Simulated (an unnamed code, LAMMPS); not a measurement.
# How settings change the result for liquid propylene carbonate at 340 K (221 atoms), part 2 of 4

One fixed geometry of liquid propylene carbonate at 340 K (221 atoms) is solved on a ladder of settings. A setting counts as converged where the r.m.s. difference of forces stays under 1 % of the r.m.s. force.

unnamed code; Kohn-Sham DFT, PBE+D4, PAW (set soft_2), plane waves.

The cell: 68 C, 51 O and 102 H. The network of contacts between molecules at the start is that of the classical potential that made the cell. The density was typed from a rule of thumb and may lie off the real one at this temperature. The Brillouin zone is sampled at Γ only, in a cell whose shortest periodic width is 13 Å.

So far. Step 4 (Accuracy high): Forces differ from the reference by 0.008 meV/Å r.m.s., 7.0e-4 % of their size, well within a tolerance of 1 %.

## Step 5: Functional HSE06+D4

HSE06 mixes in a quarter of exact exchange at short range, which counters self-interaction, at a higher cost. Besides, the parameters of the dispersion term change with the functional.

This step: Kohn-Sham DFT, HSE06+D4, PAW (set soft_2), plane waves (unnamed code).

Input file input.yaml:

```yaml
crystal:
  lattice:
    - [13.39158, 0.0, 0.0]
    - [0.0, 13.39158, 0.0]
    - [0.0, 0.0, 13.39158]
  atoms:
    [... the 221 atom lines of step 3 ...]
kpoints:
  mp_grid: { grid: [1, 1, 1] }
hamiltonian:
  xc: hse06
  dispersion: d4
scf:
  occupations: { method: fixed }
output:
  forces: true
  stress: true
  populations: intrinsic
  dos:
    method: { smearing: { sigma: 0.08 } }
    de: 0.1
    projected: { site_lists: { C: [C], H: [H], O: [O] } }
  eigenvalues: true
```

Command:

```console
> dft run input.yaml --threads 8 --pin off --max-ram 15872MiB --backend cpu --events-out ev --progress --plain --runs-dir out
```

Log:

```text
Warning: output.stress: scf.convergence.dr2_threshold = 1e-7 eV (the SCF's general default) is looser than the 1.6e-9 eV advised for a printed stress (1e-10 eV for each atom of the cell: 221, of which 16 are counted). What an SCF threshold leaves in a stress goes as its square root, and in the free energy as the threshold itself, and one threshold admits the most on a small cell: [...]
Warning: output.stress: scf.exx.energy_threshold = 1e-6 eV is looser than the 1.6e-7 eV advised for a stress under a hybrid functional (1e-8 eV for each atom of the cell: 221, of which 16 are counted). Every SCF of the exchange loop can meet its threshold on dr2 while the loop round them stops early: [...]
[...]
davidson cushion auto → on  (no smearing: the cushion is to keep the highest requested band from converging to the state above it; pin scf.eigensolver.cushion to override)
Crystal: 221 atoms, lattice volume = 2401.571 Å³
Basis set: ecut = 420 eV, 46897 PW (Γ), exchange–correlation on 180×180×180 points (8 copies of the dense FFT grid, shifted against one another)
Bands: 561, of which v1, the nominal top of the filled ones, is band 340 counted from 1 (339 counted from 0)
Symmetry: 1 space group operations
[...]
k-points: 1
[...]
SCF iter   1: F=—  HF=-47606.762496 eV  |F-HF|=—  |Δ(HF+E_count)|=         —  Δρ=5.84e-3  dr2=1.02e0  ethr=1.77e-3  ⟨swp⟩=9.0  Hψ=3062  notcnv=0
[...]
SCF iter   5: F=-47606.565069 eV  HF=-47606.564964 eV  |F-HF|=1.05e-4  |Δ(HF+E_count)|=   1.77e-3  Δρ=2.99e-4  dr2=1.17e-3  ethr=1.43e-6  ⟨swp⟩=4.0  Hψ=1515  notcnv=0
SCF 1 stopped early in 5 iterations: F = -47606.565069 eV  dr2 = 1.17e-3
[...]
Exchange kernel: α = 0.2500, screened, ω = 0.2079 Å⁻¹, Wigner–Seitz truncation, v(0) = 1008.3630 eV·Å³, q-mesh 1×1×1, nearest image of the exchange supercell L = 13.39 Å, pair-density grid 72×72×72, without the augmentation charges, whose exchange is taken in its separable form (sized by the pseudopotential files, [...]
Frozen-core exchange: fock
SCF iter   1: F=—  HF=-47600.433190 eV  |F-HF|=—  |Δ(HF+E_count)|=         —  Δρ=7.78e-3  dr2=1.10e0  ethr=1.72e-6  ⟨swp⟩=10.0  Hψ=3432  notcnv=0
[...]
SCF iter   7: F=—  HF=-47600.289159 eV  |F-HF|=—  |Δ(HF+E_count)|=   1.32e-3  Δρ=8.96e-5  dr2=1.35e-4  ethr=1.23e-7  ⟨swp⟩=4.0  Hψ=1908  notcnv=0
SCF iter   8: F=-47600.289115 eV  HF=-47600.289128 eV  |F-HF|=1.28e-5  |Δ(HF+E_count)|=   3.10e-5  Δρ=3.38e-5  dr2=3.89e-5  ethr=1.64e-8  ⟨swp⟩=4.0  Hψ=1396  notcnv=0
SCF 2 stopped early in 8 iterations: F = -47600.289115 eV  dr2 = 3.89e-5
  Residual-converged pass: ⟨swp⟩=4.0  Hψ=1412  notcnv=0  max |occ|·‖R‖ = 5.2e-6 eV (tolerance 6.7e-6 eV)  dr2=3.89e-5  dr2_onsite=9.15e-7  max |Δocc| = 0.0e0
[...]
hybrid outer 1: dexx = +2.484e-1 eV, tail = 2.35e-4 eV
[...]
Frozen-core exchange: fock
SCF iter   1: F=—  HF=-47600.287095 eV  |F-HF|=—  |Δ(HF+E_count)|=         —  Δρ=5.84e-5  dr2=6.08e-5  ethr=1.73e-7  ⟨swp⟩=7.0  Hψ=1522  notcnv=0
[...]
SCF iter   5: F=—  HF=-47600.287082 eV  |F-HF|=—  |Δ(HF+E_count)|=   3.85e-8  Δρ=1.21e-6  dr2=1.76e-8  ethr=1.77e-11  ⟨swp⟩=11.0  Hψ=1879  notcnv=0
SCF iter   6: F=-47600.287082 eV  HF=-47600.287082 eV  |F-HF|=6.04e-10  |Δ(HF+E_count)|=   3.89e-9  Δρ=3.88e-7  dr2=3.07e-9  ethr=7.60e-12 (applied; sched 2.24e-12)  ⟨swp⟩=3.0  Hψ=1237  notcnv=0
SCF 3 converged in 6 iterations: F = -47600.287082 eV  dr2 = 3.07e-9
[...]
hybrid outer 2: dexx = +5.008e-6 eV, tail = 2.82e-8 eV, Δε = 2.23e-3 eV (about 2.76e-5 eV left of the loop's levels), ΔF = 1.22e-2 eV/Å (tail 7.19e-4)
the search or the solves at the SCF's close seem to have found levels that the self-consistency loop had missed (the run counts 1). By its estimate they hold under 1e-12 electrons; where the run keeps them, the occupations were computed again with them
hybrid SCF converged: 2 outer / 14 inner (+5 warm-up), last move |dexx| = 5.01e-6 eV, tail = 2.82e-8 eV
Stability not checked: this state was not tested for a lower state beside it, because the functional holds exact exchange (a hybrid, or Hartree-Fock), whose exchange loop this test does not read (fock_operator; see scf.lower_state_search)
Free energy (F): -47600.287082 eV
Frozen-core exchange: fock
[...]
Internal energy: -47600.287082 eV  (E = F + TS)
E sigma→0 (E₀):  -47600.287082 eV
Fermi energy:    -2.192438 eV
[...]
Σ components = -47600.287082   (vs F -47600.287082, Δ=1.46e-11)
--- Forces (eV/Å), atoms counted from 1 ---
  atom   1  C      1.22474188     0.33873234     0.58195695
  atom   2  C     -1.57072525     2.76922741    -0.77185599
  atom   3  C      0.86015697    -2.45328721    -2.01065288
  atom   4  O      1.04982567     0.15575403     0.86342817
[...]
atom 221  H      0.27015110     0.40699617     0.11884667
  max |Σ_I F_I| component: 1.74e-4 eV/Å
--- Stress (GPa, compression-positive) ---
        1.087475       0.185130       1.426250
        0.185129      -0.167871      -0.264451
        1.426250      -0.264450       0.111645
  P = ⅓ Tr σ = 0.3437 GPa (3.437 kbar)
--- Band table (eV) ---
[...]
--- intrinsic populations: 221 sites ---
  site symbol       q [e]
     0      C      4.5480
     1      C      3.9520
     2      C      4.1074
[...]
220      H      0.8159
  spilling = 0.000000 (of n_electrons = 680.000000)
```

Elapsed: 6.8 min, on 8 threads of Intel Xeon Platinum 8488C (Sapphire Rapids), shared host; peak memory 10 GiB; 49 min of CPU time.

The program notes that the exchange threshold is loose for the stress and the SCF threshold is loose for the stress.

Forces differ from the reference by 331 meV/Å r.m.s., 30 % of their size; the pressure by -3.2 GPa and the gap by +1.8 eV. It took 6.8 min and 19 cycles; the reference's time can't be set against it, since the two runs asked for unlike analyses.

Read from the output:

```
free energy                                      : -47600.2871 eV
free energy per atom                             : -215.3859 eV/atom
SCF cycles                                       : 19
pressure                                         : 0.3437 GPa
r.m.s. force component                           : 1.18 eV/Å
longest force                                    : 5.588 eV/Å
Fermi energy                                     : -2.192 eV
gap (highest filled to lowest empty level) : 6.487 eV
```

Length of the force by element and coordination:

| element | coordination | atoms | mean length of the force (eV/Å) | spread | least | most |
| --- | --- | --- | --- | --- | --- | --- |
| C | all | 68 | 2.49 | 1.01 | 0.467 | 5.59 |
| C | 3 | 17 | 2.76 | 1.17 | 0.887 | 5.59 |
| C | 4 | 51 | 2.40 | 0.934 | 0.467 | 4.17 |
| H | all | 102 | 1.10 | 0.676 | 0.223 | 4.68 |
| O | all | 51 | 2.08 | 0.898 | 0.475 | 4.74 |
| O | 1 | 17 | 2.24 | 0.900 | 0.487 | 3.92 |
| O | 2 | 34 | 1.99 | 0.885 | 0.475 | 4.74 |

Intrinsic-atomic-orbital charges by element and coordination:

| element | coordination | atoms | mean charge (e) | spread | least | most |
| --- | --- | --- | --- | --- | --- | --- |
| C | all | 68 | 0.0238 | 0.448 | -0.572 | 0.722 |
| C | 3 | 17 | 0.705 | 0.0088 | 0.690 | 0.722 |
| C | 4 | 51 | -0.203 | 0.247 | -0.572 | 0.0756 |
| H | all | 102 | 0.188 | 0.0152 | 0.158 | 0.224 |
| O | all | 51 | -0.408 | 0.0745 | -0.547 | -0.324 |
| O | 1 | 17 | -0.510 | 0.0196 | -0.547 | -0.467 |
| O | 2 | 34 | -0.357 | 0.0175 | -0.398 | -0.324 |

Density of states as counts of states in windows of 1 eV (from the Fermi level), total and the larger projections:

| from (eV) | to (eV) | total | O p | C p | H s | O s |
| --- | --- | --- | --- | --- | --- | --- |
| -10 | -9 | 38.0 | 15.0 | 11.1 | 1.7 | 5.1 |
| -9 | -8 | 7.4 | 2.5 | 3.3 | 0.7 | 0.4 |
| -8 | -7 | 29.5 | 10.3 | 12.9 | 3.7 | 1.3 |
| -7 | -6 | 50.1 | 17.9 | 18.7 | 7.2 | 2.9 |
| -6 | -5 | 39.1 | 15.1 | 14.0 | 5.5 | 2.4 |
| -5 | -4 | 68.6 | 27.4 | 27.5 | 8.3 | 3.6 |
| -4 | -3 | 81.1 | 33.0 | 31.0 | 13.3 | 2.2 |
| -3 | -2 | 48.1 | 14.8 | 21.2 | 10.2 | 0.9 |
| -2 | -1 | 48.5 | 26.6 | 13.6 | 6.8 | 0.4 |
| -1 | 0 | 69.8 | 52.1 | 10.6 | 5.7 | 0.3 |
| 0 | 1 | 2.0 | 1.1 | 0.5 | 0.3 | 0.0 |
| 1 | 5 | 0.0 | 0.0 | 0.0 | 0.0 | 0.0 |

The curve was stored every 0.10 eV, coarse against its broadening of 0.08 eV, so these counts are rough.

With fixed occupations the program's Fermi level is the highest filled level; weight inside the gap is the broadening of levels at its edges.

Between -26 and -10 eV lie 198 more states.

The levels nearest the highest filled one (over half full), pooled over k-points and spins:

| level less the highest filled one (eV) | occupation |
| --- | --- |
| -0.373 | 2 |
| -0.320 | 2 |
| -0.277 | 2 |
| -0.209 | 2 |
| -0.0672 | 2 |
| 0 | 2 |
| 6.49 | 0 |
| 6.57 | 0 |
| 6.89 | 0 |
| 7.04 | 0 |
| 7.13 | 0 |
| 7.19 | 0 |

## Step 6: Support functions high

With localised support functions most steps grow linearly with size, though the diagonalisation grows faster unless the density matrix is cut; this run measures error and cost at this size. Besides, the program derives a nominal cutoff of 631 eV for this run, against the reference's 420.

This step: Kohn-Sham DFT, PBE+D4, PAW (set soft_2), localised support functions (high) (unnamed code).

input.yaml, the sections that differ from step 5:

```yaml
hamiltonian:
  xc: pbe
  dispersion: d4
scf:
  occupations: { method: fixed }
  eigensolver: { kind: { support_functions: { accuracy: high } } }
  max_iter: 150
output:
  forces: true
  stress: true
  populations: true
  dos:
    method: { smearing: { sigma: 0.15 } }
    de: 0.1
    projected: { site_lists: { C: [C], H: [H], O: [O] } }
  eigenvalues: true
# crystal, kpoints: as in step 5
```

Log:

```text
Warning: scf.eigensolver.kind.support_functions: disabling space-group detection — the functions' gradient is summed over unrotated k-points, so no spatial operation reduces the k-mesh or symmetrises the density; time reversal is kept, so that k and −k are solved as one point where they differ and the mesh holds both, and exact exchange and, on two spinor components, a DFT+U term hold to it where the run has them: [...]
Warning: basis.ecutwfc = 631 eV, auto-derived: no grid that the accuracy of the support functions lays serves the files at the lower one that their records recommend; a deck with other species or settings can derive another value
settings of this run that can trade accuracy for cost: scf.eigensolver.kind.support_functions [...]
[...]
Crystal: 221 atoms, lattice volume = 2401.571 Å³
Basis set: ecut = 631 eV, 86407 PW (Γ), exchange–correlation on 256×256×256 points (8 copies of the dense FFT grid, shifted against one another)
Bands: 408, of which v1, the nominal top of the filled ones, is band 340 counted from 1 (339 counted from 0)
Symmetry: 1 space group operations
k-points: 1
[...]
SCF iter   1: F=—  HF=-47699.195301 eV  |F-HF|=—  |Δ(HF+E_count)|=         —  Δρ=1.17e-1  dr2=3.82e2  ethr=1.00e-1
[...]
SCF iter  18: F=—  HF=-47608.902604 eV  |F-HF|=—  |Δ(HF+E_count)|=   5.79e-4  Δρ=8.76e-7  dr2=3.27e-8  ethr=1.65e-11  κ⁻¹=3.4e-5(r=7)
SCF iter  19: F=-47608.902945 eV  HF=-47608.902945 eV  |F-HF|=6.85e-9  |Δ(HF+E_count)|=   3.41e-4  Δρ=5.32e-7  dr2=1.11e-8  ethr=4.81e-12
SCF 1 converged in 19 iterations: F = -47608.906618 eV  dr2 = 1.11e-8
[...]
output.dos: on the support functions the solved levels are converged up to 7.114 eV from the Fermi level, so that the curves end at 6.290 eV, below the run's highest bands: a larger scf.n_extra_bands or scf.max_iter (beside forces or a stress its default or more) can extend them
SCF converged after 19 iterations
[...]
Free energy (F): -47608.906618 eV
[...]
Internal energy: -47608.906618 eV  (E = F + TS)
E sigma→0 (E₀):  -47608.906618 eV
Fermi energy:    -1.010546 eV
[...]
Σ components = -47608.906618   (vs F -47608.906618, Δ=0.00e0)
--- Forces (eV/Å), atoms counted from 1 ---
  atom   1  C      1.11446599     0.37172120     0.58593763
  atom   2  C     -1.63653173     2.72409787    -1.00798053
  atom   3  C      0.65623470    -2.22506335    -2.20633820
  atom   4  O      0.37706914    -0.48460237     0.99190896
[...]
atom 221  H      0.01755044     0.41192244     0.00602849
  max |Σ_I F_I| component: 5.41e-4 eV/Å
--- Stress (GPa, compression-positive) ---
        4.263021       0.467893       1.682550
        0.467892       3.132239      -0.628312
        1.682550      -0.628312       3.149939
  P = ⅓ Tr σ = 3.5151 GPa (35.151 kbar)
--- Band table (eV) ---
[...]
--- Löwdin populations: 221 sites ---
  site symbol       q [e]
     0      C      4.4800
     1      C      3.9037
     2      C      4.0513
[...]
220      H      0.8001
  spilling = 0.013226 (of n_electrons = 680.000000)
[...]
```

Elapsed: 5.7 min, on 8 threads; peak memory 14 GiB.

The program notes that the band table was not solved further than the SCF left it, no search for missed states was made and it switched symmetry off.

Keys that differ from the reference: support_functions.accuracy = "high" and scf.max_iter = 150.

Forces differ from the reference by 6.1 meV/Å r.m.s., 0.55 % of their size, within a tolerance of 1 %; the energy by -4.7 meV/atom and the pressure by -0.031 GPa. It took 5.7 min and 19 cycles; the reference's time can't be set against it, since the two runs asked for unlike analyses.

(Part 2 of 4 ends here.)

[Logs are printed without paths, hosts, clocks, repeated set-up lines and the standing remarks that a program may print on its own settings, such as how far it seeks lower states.]

[Hosts, paths, dates, database ids (printed as entryN), source tags and the programs' standing remarks are cut or masked in the printed files.]
